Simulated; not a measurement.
# NiTe2 (1T sheet): how robust is the cRPA U?

Aim: hold the target of a cRPA run on NiTe2 (1T sheet) and move one thing at a time.

Main program and level: unnamed code; constrained RPA on PBE, plane waves, PAW.

### Step 1. The structure

The cell holds 3 atoms: 1 Ni and 2 Te. Cell: a = 3.796 Å, b = 3.796 Å, c = 30.324 Å, α = 90.0°, β = 90.0°, γ = 120.0°. Vacuum lies along c.

The structure was relaxed with PBE. The structure was generated from a model, not taken from a measurement. The runs that relaxed it are not among those shown. The program's search for lower electronic states was switched off, so nothing shows that the state found is the lowest. Spin-orbit coupling is left out unless a step names it. The default PAW set here is soft_2. Its files were made with PBE. The Coulomb interaction is cut off across the vacuum.

### Step 2. Base: Ni d + anion p, bands v9 to c2, 6×6×1 mesh, medium accuracy

Constrained RPA screens the interaction with every transition except those inside the target bands, which a later many-body model would treat itself.

Input file input.yaml:

```yaml
crystal:
  lattice:
    - [0.0, 2.6844536, 2.6844536]
    - [2.6844536, -2.6844536, 0.0]
    - [17.50741215, 17.50741215, -17.50741215]
  atoms:
    - { symbol: Ni, position: [0.0, 0.0, 0.3176038264] }
    - { symbol: Te, position: [0.3333333333, 0.6666666667, 0.3623478082] }
    - { symbol: Te, position: [0.6666666667, 0.3333333333, 0.2728598446] }
  periodic: [true, true, false]
kpoints:
  mp_grid: { grid: [6, 6, 1] }
hamiltonian:
  xc: pbe
scf:
  occupations: { method: gaussian, width: 0.08 }
  n_extra_bands: 19
  max_iter: 150
  lower_state_search: "off"
output:
  crpa:
    kmesh: [6, 6, 1]
    target_bands: [v9, c2]
    projections: [{ species: Ni, l: d, shell: 3 }, { species: Te, l: p, shell: 5 }]
  local_orbitals:
    kmesh: [12, 12, 1]
    orbitals: [{ species: Ni, l: d, shell: 3 }, { species: Te, l: p, shell: 5 }]
    window: { bands: [v9, c2] }
    seedname: lo
```

On the command line:

```bash
$ dft run input.yaml --threads 8 --pin off --max-ram 14745MiB --backend cpu --events-out ev --progress --plain --runs-dir out
```

Numbers of over 12 decimals in the logs are rounded to 6 here.

The log of the run:

```text
scf.n_extra_bands = 19 over 25 filled bands (N_el = 50.0): the run solves 44 bands
Engine: dft, aarch64-unknown-linux-gnu
Pseudopotentials: kind: paw
Pseudopotential: Ni, paw, valence charge 18, recommended cutoff 420 eV (normal), Ni.paw
Pseudopotential: Te, paw, valence charge 16, recommended cutoff 420 eV (normal), Te.paw
Functional definition: PBE
  parameter kappa = 0.804
  parameter beta = 0.066725
  exchange = pbe_x(kappa = kappa, mu = beta*pi^2/3)
  correlation = pbe_c(beta = beta)
Crystal: 3 atoms, lattice volume = 378.491 Å³
Basis set: ecut = 420 eV, 7397 PW (Γ)
Bands: 44, of which v1, the nominal top of the filled ones, is band 25 counted from 1 (24 counted from 0)
Symmetry: 12 space group operations
Space group: P-3m1 (ITA 164), of the structure as read, at distance tolerance 7.2e-5 Å
k-points: 7 of 36
Non-local potential: Ni, projectors of the file, l = 0: 3, l = 1: 2, l = 2: 3, l = 3: 1
Non-local potential: Te, projectors of the file, l = 0: 2, l = 1: 2, l = 2: 2, l = 3: 2
PAW form: soft (Blöchl's): semilocal exchange-correlation on the pseudo side does not see the compensation charge
PAW one-centre angular grid: Ni, 590 points (default); XC on 64 Gauss nodes
PAW one-centre angular grid: Te, 590 points (default); XC on 64 Gauss nodes
Initial density: superposition of atomic densities (neutral atoms: chi_scale 0, normalization atom), corrected by the library's trained network
Initial wavefunctions: pseudopotential atomic-orbital guess
Functional: x = pbe(κ = 0.804, μ = 0.219515), c = pbe(β = 0.066725)
SCF iter   1: F=—  HF=-19800.051962 eV  |F-HF|=—  |Δ(HF+E_count)|=         —  Δρ=5.00e-3  dr2=9.06e-2  ethr=1.77e-3  ⟨swp⟩=11.9  Hψ=2023  notcnv=0  defer=54
preconditioner: auto → LDOS  [insulator: Δε(μ)=0.562 eV  Ē_g=11.315 eV  σ=0.080 eV  W_gap=0.85  n_scr=36 (ndim 8)  ℏωp=9.0 eV  f_vac=0.776  D(μ)=3.28/eV (n_scr^D=12)  ε∞_Penn≈1.6  β→1.0]
SCF iter   2: F=—  HF=-19800.036783 eV  |F-HF|=—  |Δ(HF+E_count)|=   1.52e-2  Δρ=1.89e-3  dr2=1.04e-2  ethr=1.81e-4  ⟨swp⟩=3.0  Hψ=512  notcnv=0  defer=86
SCF iter   3: F=—  HF=-19800.042552 eV  |F-HF|=—  |Δ(HF+E_count)|=   5.77e-3  Δρ=8.68e-4  dr2=6.37e-3  ethr=2.08e-5  ⟨swp⟩=3.0  Hψ=492  notcnv=0  defer=86
SCF iter   4: F=—  HF=-19800.041462 eV  |F-HF|=—  |Δ(HF+E_count)|=   1.09e-3  Δρ=6.71e-4  dr2=1.36e-3  ethr=1.27e-5  ⟨swp⟩=2.4  Hψ=351  notcnv=0  defer=86
SCF iter   5: F=—  HF=-19800.041786 eV  |F-HF|=—  |Δ(HF+E_count)|=   3.25e-4  Δρ=2.84e-4  dr2=1.94e-4  ethr=2.72e-6  ⟨swp⟩=3.1  Hψ=388  notcnv=0  defer=86
SCF iter   6: F=—  HF=-19800.041844 eV  |F-HF|=—  |Δ(HF+E_count)|=   5.72e-5  Δρ=1.29e-4  dr2=3.64e-5  ethr=3.87e-7  ⟨swp⟩=3.1  Hψ=403  notcnv=0  defer=86
[...]
Free energy (F): -19800.041845 eV
Harris-Foulkes:  -19800.041845 eV  (|F-HF|=2.40e-8)
Internal energy: -19800.031557 eV  (E = F + TS)
E sigma→0 (E₀):  -19800.036701 eV
Entropy (-TS):   -0.010288 eV (-3.429 meV/atom)
Fermi energy:    -4.316212 eV
--- Per-component energies (eV) ---
  E_band       = -1657.720050
  E_kinetic    = 644.263970
  E_local      = -119361.491393  (includes V_loc(G=0)·N_el)
  E_nonlocal   = 15.688775
  E_hartree    = 59324.381234
  E_xc         = -332.951516
  E_vxc        = -317.036683  (∫ρ·V_xc dr)
  E_paw        = -10955.941305  (= ΣΔE_a)
  E_vpaw       = -1287.920177  (= ΣTr[D̂ρ^β])
  E_aug_tail   = 0.000107  (compensation charges beyond the density's cutoff)
  E_ewald      = 50866.018571
  E_smearing   = -0.010288  (= −TS)
  E_closure    = -0.000000  (closes the sum)
  Σ components = -19800.041845   (vs F -19800.041845, Δ=0.00e0)
--- Band table (eV; the first three rows and the last of 7) ---
  k-point 0: bands = [... 21 lower, -6.2748, -5.2462, -4.1317, -4.1317, -2.9733, -2.9733, -0.7217, -0.4501, ... 15 higher]
  k-point 1: bands = [... 21 lower, -6.4930, -5.5262, -4.8694, -4.7948, -4.1733, -3.0157, -0.3098, -0.1099, ... 15 higher]
  k-point 2: bands = [... 21 lower, -6.7383, -6.4019, -5.8655, -5.7738, -3.9705, -3.1623, -1.0239, 0.2620, ... 15 higher]
  k-point 6: bands = [... 21 lower, -7.3767, -6.7692, -6.2308, -6.2308, -4.1943, -4.1943, -0.0631, 1.8620, ... 15 higher]
  the weakly bound empty levels are not read free of the cell's end (no_gap_told)
--- cRPA (band scheme, projected local orbitals): target bands 17..27 (1-based), 11 Wannier function(s), 6×6×1 mesh, 54 bands' worth read of 59 solved, ecut_chi 136.0 eV, v(q+G=0) probe_charge, pair densities all_electron ---
  bands read: the sum over 54 bands ends inside a degenerate multiplet in 3 slots, whose members it reads at an even weight; the widest, k=0: bands 54 to 55 (counted from 1) at 1/2 each
  χ-basis size per q: N_G = 1352..1425
  window electrons = 18.0000, filled by tetrahedron_uncorrected; constrained ε̄⁻¹(q = 0, 0) head = 0.748806; min gauge Gram eig = 0.6346
  Kanamori averages over each shell's own Wannier functions (sites counted from 0, functions from 1):
  Each shell's averages of U are screened by what lies outside the whole window alone: parameters of one model of all the shells.
    Site 0, 3D, 5 of 5 d orbitals (Wannier functions 1, 2, 3, 4, 5; wannier90's mr 1, 2, 3, 4, 5):
      screened: U = 7.9686 eV, U' = 6.5712 eV, J = 0.6997 eV
      screened, to within: U = 1.8e-2 eV, U' = 1.8e-2 eV, J = 1.4e-3 eV
      bare: V = 25.0126 eV, V' = 23.2921 eV, J = 0.8558 eV
    Site 1, 5P, 3 of 3 p orbitals (Wannier functions 6, 7, 8; wannier90's mr 1, 2, 3):
      screened: U = 4.8015 eV, U' = 4.0578 eV, J = 0.3330 eV
      screened, to within: U = 1.2e-2 eV, U' = 1.2e-2 eV, J = 7.3e-4 eV
      bare: V = 9.6936 eV, V' = 8.4830 eV, J = 0.5341 eV
    Site 2, 5P, 3 of 3 p orbitals (Wannier functions 9, 10, 11; wannier90's mr 1, 2, 3):
      screened: U = 4.8015 eV, U' = 4.0578 eV, J = 0.3330 eV
      screened, to within: U = 1.2e-2 eV, U' = 1.2e-2 eV, J = 7.3e-4 eV
      bare: V = 9.6936 eV, V' = 8.4830 eV, J = 0.5341 eV
  Hermiticity witness max|P − P†| over intra, direct and exchange elements: 1.07e-14 eV (screened), 8.30e-17 eV (bare)
  Reality witness max|Im| over intra, direct and exchange elements: 6.38e-11 eV (screened), 3.24e-11 eV (bare)
[key lines of the parts left out:]
SCF converged after 9 iterations
```

It took 15 min on 8 threads of Arm Neoverse V1, shared host; peak memory 3.7 GiB; 1.9 h of CPU time.

Numbers from this step:

| Item | Value |
| --- | --- |
| U | 7.969 eV |
| U prime (inter-orbital) | 6.571 eV |
| J | 0.6997 eV |
| bare V | 25.01 eV |
| bare J | 0.8558 eV |
| stated bound on U | 0.01758 eV |
| U over bare V | 0.3186 |
| electrons in the window | 18 |
| head of the constrained inverse dielectric matrix | 0.7488 |
| least eigenvalue of the projection's overlap | 0.6346 |
| target functions | 11 |
| bands in the sums | 54 |
| r.m.s. miss of the model bands | 5.26e-4 eV |
| width of the target bands | 7.495 eV |
| weight of the projected orbitals in the window | 0.9476 |

On the Ni d shell, screening brings the on-site interaction from 25.0 eV down to U = 7.97 eV.

### Step 3. Changed: 3×3×1 mesh

input.yaml, the sections that differ from step 2:

```yaml
output:
  crpa:
    kmesh: [3, 3, 1]
    target_bands: [v9, c2]
    projections: [{ species: Ni, l: d, shell: 3 }, { species: Te, l: p, shell: 5 }]
# crystal, kpoints, hamiltonian, scf: as in step 2
```

The log of the run:

```text
[...]
Crystal: 3 atoms, lattice volume = 378.491 Å³
Basis set: ecut = 420 eV, 7397 PW (Γ)
Bands: 44, of which v1, the nominal top of the filled ones, is band 25 counted from 1 (24 counted from 0)
Symmetry: 12 space group operations
[...]
k-points: 7 of 36
[...]
SCF iter   1: F=—  HF=-19800.051962 eV  |F-HF|=—  |Δ(HF+E_count)|=         —  Δρ=5.00e-3  dr2=9.06e-2  ethr=1.77e-3  ⟨swp⟩=11.9  Hψ=2023  notcnv=0  defer=54
[...]
SCF iter   9: F=-19800.041845 eV  HF=-19800.041845 eV  |F-HF|=2.40e-8  |Δ(HF+E_count)|=   1.54e-7  Δρ=4.84e-6  dr2=5.79e-8  ethr=2.00e-10  ⟨swp⟩=21.6  Hψ=2747  notcnv=0
SCF 1 converged in 9 iterations: F = -19800.041845 eV  dr2 = 5.79e-8
[...]
NSCF: frozen V_eff on 3 k-points
[...]
cRPA screening: q 1/9
cRPA screening: q 2/9
cRPA screening: q 6/9 (q-point 5)
cRPA screening: q 8/9 (q-point 6)
SCF converged after 9 iterations
[...]
k-point 2: bands = [... 21 lower, -6.7383, -6.4019, -5.8655, -5.7738, -3.9705, -3.1623, -1.0239, 0.2620, ... 15 higher]
  k-point 6: bands = [... 21 lower, -7.3767, -6.7692, -6.2308, -6.2308, -4.1943, -4.1943, -0.0631, 1.8620, ... 15 higher]
  the weakly bound empty levels are not read free of the cell's end (no_gap_told)
[...]
χ-basis size per q: N_G = 1358..1425
[...]
screened: U = 7.6434 eV, U' = 6.2449 eV, J = 0.6991 eV
      screened, to within: U = 1.8e-2 eV, U' = 1.8e-2 eV, J = 1.5e-3 eV
      bare: V = 25.0408 eV, V' = 23.3186 eV, J = 0.8559 eV
    Site 1, 5P, 3 of 3 p orbitals (Wannier functions 6, 7, 8; wannier90's mr 1, 2, 3):
      screened: U = 4.6539 eV, U' = 3.8901 eV, J = 0.3398 eV
      screened, to within: U = 1.2e-2 eV, U' = 1.2e-2 eV, J = 9.2e-4 eV
      bare: V = 9.9163 eV, V' = 8.6789 eV, J = 0.5423 eV
    Site 2, 5P, 3 of 3 p orbitals (Wannier functions 9, 10, 11; wannier90's mr 1, 2, 3):
      screened: U = 4.6539 eV, U' = 3.8901 eV, J = 0.3398 eV
      screened, to within: U = 1.2e-2 eV, U' = 1.2e-2 eV, J = 9.2e-4 eV
      bare: V = 9.9163 eV, V' = 8.6789 eV, J = 0.5423 eV
[...]
[key lines of the parts left out:]
Free energy (F): -19800.041845 eV
Fermi energy:    -4.316212 eV
```

The job ended after 99 s (8 threads; peak memory 3.4 GiB).

This step gave:

```
U                                                 : 7.643 eV
U prime (inter-orbital)                           : 6.245 eV
J                                                 : 0.6991 eV
bare V                                            : 25.04 eV
bare J                                            : 0.8559 eV
stated bound on U                                 : 0.01725 eV
U over bare V                                     : 0.3052
electrons in the window                           : 18.00
head of the constrained inverse dielectric matrix : 0.6655
least eigenvalue of the projection's overlap      : 0.6544
target functions                                  : 11
bands in the sums                                 : 54
width of the target bands                         : 7.495 eV
weight of the projected orbitals in the window    : 0.9476
```

On the Ni d shell, screening brings the on-site interaction from 25.0 eV down to U = 7.64 eV.

### Step 4. Changed: accuracy high

Edit input.yaml of step 3 so:

```diff
@@ -21,4 +21,5 @@
   crpa:
-    kmesh: [3, 3, 1]
+    kmesh: [6, 6, 1]
     target_bands: [v9, c2]
     projections: [{ species: Ni, l: d, shell: 3 }, { species: Te, l: p, shell: 5 }]
+    accuracy: high
```

The log of the run:

```text
[...]
Crystal: 3 atoms, lattice volume = 378.491 Å³
Basis set: ecut = 420 eV, 7397 PW (Γ)
Bands: 44, of which v1, the nominal top of the filled ones, is band 25 counted from 1 (24 counted from 0)
Symmetry: 12 space group operations
[...]
k-points: 7 of 36
[...]
screened: U = 4.8021 eV, U' = 4.0581 eV, J = 0.3331 eV
      screened, to within: U = 1.7e-3 eV, U' = 1.7e-3 eV, J = 7.8e-5 eV
      bare: V = 9.6936 eV, V' = 8.4830 eV, J = 0.5341 eV
    Site 2, 5P, 3 of 3 p orbitals (Wannier functions 9, 10, 11; wannier90's mr 1, 2, 3):
      screened: U = 4.8021 eV, U' = 4.0581 eV, J = 0.3331 eV
      screened, to within: U = 1.7e-3 eV, U' = 1.7e-3 eV, J = 7.8e-5 eV
      bare: V = 9.6936 eV, V' = 8.4830 eV, J = 0.5341 eV
[...]
[key lines of the parts left out:]
SCF converged after 9 iterations
Free energy (F): -19800.041845 eV
Fermi energy:    -4.316212 eV
```

Elapsed: 20 min, on 8 threads; peak memory 3.7 GiB; 2.6 h of CPU time.

This step gave:

```yaml
u: 7.971 eV
u_prime_inter_orbital: 6.574 eV
j: 0.6998 eV
bare_v: 25.01 eV
bare_j: 0.8558 eV
stated_bound_on_u: 0.002468 eV
u_over_bare_v: 0.3187
electrons_in_the_window: 18
head_of_the_constrained_inverse_dielectric_matrix: 0.7488
least_eigenvalue_of_the_projection_s_overlap: 0.6346
target_functions: 11
bands_in_the_sums: 54
width_of_the_target_bands: 7.495 eV
weight_of_the_projected_orbitals_in_the_window: 0.9476
```

On the Ni d shell, screening brings the on-site interaction from 25.0 eV down to U = 7.97 eV.

### Step 5. Changed: sums over states on smooth products

Edit input.yaml of step 4 so:

```diff
@@ -24,2 +24,5 @@
     projections: [{ species: Ni, l: d, shell: 3 }, { species: Te, l: p, shell: 5 }]
-    accuracy: high
+    accuracy: sum_over_states
+    pair_densities: pseudo
+    n_empty_bands: 50
+    ecut_chi: 136
```

The log of the run:

```text
[...]
Crystal: 3 atoms, lattice volume = 378.491 Å³
Basis set: ecut = 420 eV, 7397 PW (Γ)
Bands: 44, of which v1, the nominal top of the filled ones, is band 25 counted from 1 (24 counted from 0)
Symmetry: 12 space group operations
[...]
k-points: 7 of 36
[...]
screened: U = 9.2693 eV, U' = 7.5895 eV, J = 0.8346 eV
      bare: V = 25.0126 eV, V' = 23.2921 eV, J = 0.8558 eV
    Site 1, 5P, 3 of 3 p orbitals (Wannier functions 6, 7, 8; wannier90's mr 1, 2, 3):
      screened: U = 5.0332 eV, U' = 4.1476 eV, J = 0.3943 eV
      bare: V = 9.6936 eV, V' = 8.4830 eV, J = 0.5341 eV
    Site 2, 5P, 3 of 3 p orbitals (Wannier functions 9, 10, 11; wannier90's mr 1, 2, 3):
      screened: U = 5.0332 eV, U' = 4.1476 eV, J = 0.3943 eV
      bare: V = 9.6936 eV, V' = 8.4830 eV, J = 0.5341 eV
[...]
[key lines of the parts left out:]
SCF converged after 9 iterations
Free energy (F): -19800.041845 eV
Fermi energy:    -4.316212 eV
```

The job ended after 31 s (8 threads; peak memory 1.2 GiB).

This variant gives U = 9.27 eV against 7.97 eV. It is a finite sum over empty states with no bound on its error and stays out of the table below.

### Step 6. Changed: one k-point

Edit input.yaml of step 5 so:

```diff
@@ -21,8 +21,4 @@
   crpa:
-    kmesh: [6, 6, 1]
+    kmesh: [1, 1, 1]
     target_bands: [v9, c2]
     projections: [{ species: Ni, l: d, shell: 3 }, { species: Te, l: p, shell: 5 }]
-    accuracy: sum_over_states
-    pair_densities: pseudo
-    n_empty_bands: 50
-    ecut_chi: 136
```

The log of the run:

```text
[...]
Crystal: 3 atoms, lattice volume = 378.491 Å³
Basis set: ecut = 420 eV, 7397 PW (Γ)
Bands: 44, of which v1, the nominal top of the filled ones, is band 25 counted from 1 (24 counted from 0)
Symmetry: 12 space group operations
[...]
k-points: 7 of 36
[...]
screened: U = 3.2527 eV, U' = 2.3778 eV, J = 0.3525 eV
      screened, to within: U = 9.5e-3 eV, U' = 9.5e-3 eV, J = 1.8e-3 eV
      bare: V = 12.1564 eV, V' = 10.8084 eV, J = 0.5939 eV
    Site 2, 5P, 3 of 3 p orbitals (Wannier functions 9, 10, 11; wannier90's mr 1, 2, 3):
      screened: U = 3.2527 eV, U' = 2.3778 eV, J = 0.3525 eV
      screened, to within: U = 9.5e-3 eV, U' = 9.5e-3 eV, J = 1.8e-3 eV
      bare: V = 12.1564 eV, V' = 10.8084 eV, J = 0.5939 eV
[...]
[key lines of the parts left out:]
SCF converged after 9 iterations
Free energy (F): -19800.041845 eV
Fermi energy:    -4.316212 eV
```

It took 16 s on 8 threads; peak memory 3.2 GiB; 1.8 min of CPU time.

The run ended normally, though the input holds a fault or crude settings.

The fault put into this input: one k-point. It printed U = 6.10 eV, which is no property of the model meant.

### Step 7. Side by side

Times are wall times on 8 threads of Arm Neoverse V1, shared host, good to a factor of about two.

| run | bare V (eV) | U (eV) | J (eV) | bound on U (eV) | width (eV) | time |
| --- | --- | --- | --- | --- | --- | --- |
| target window | 25.01 | 7.969 | 0.700 | 0.0176 | 7.49 | 15 min |
| 3×3×1 mesh | 25.04 | 7.643 | 0.699 | 0.0172 | 7.49 | 99 s |
| accuracy high | 25.01 | 7.971 | 0.700 | 0.0025 | 7.49 | 20 min |

### Step 8. Outcome

| Quantity | Value |
| --- | --- |
| target window | U 7.97 eV, J 0.70 eV |
| 3×3×1 mesh | U 7.64 eV, J 0.70 eV |
| accuracy high | U 7.97 eV, J 0.70 eV |

3×3×1 mesh moves U by −0.33 eV at 0.11 times the time. Accuracy high moves U by +0.003 eV (within the solver's bounds, for the mean over orbitals). The printed bound covers the solver alone, not the mesh, and no denser mesh than the base was run. The parent state is non-magnetic and the interaction static (zero frequency); U depends on the window and the orbitals, so it belongs to this model alone. A window that holds the anion p bands defines a model with explicit ligands; its U belongs to that model and is not the U of DFT+U.

[Paths, hosts, dates, memory and timing lines, banners, echoed tables and standing remarks are left out of the program output.]

[Logs are printed without paths, hosts, clocks, repeated set-up lines and the standing remarks that a program may print on its own settings, such as how far it seeks lower states.]

[Runs of the session that timed out or met a known fault of the program may be left out.]

[Hosts, paths, dates, database ids (printed as entryN), source tags and the programs' standing remarks are cut or masked in the printed files.]
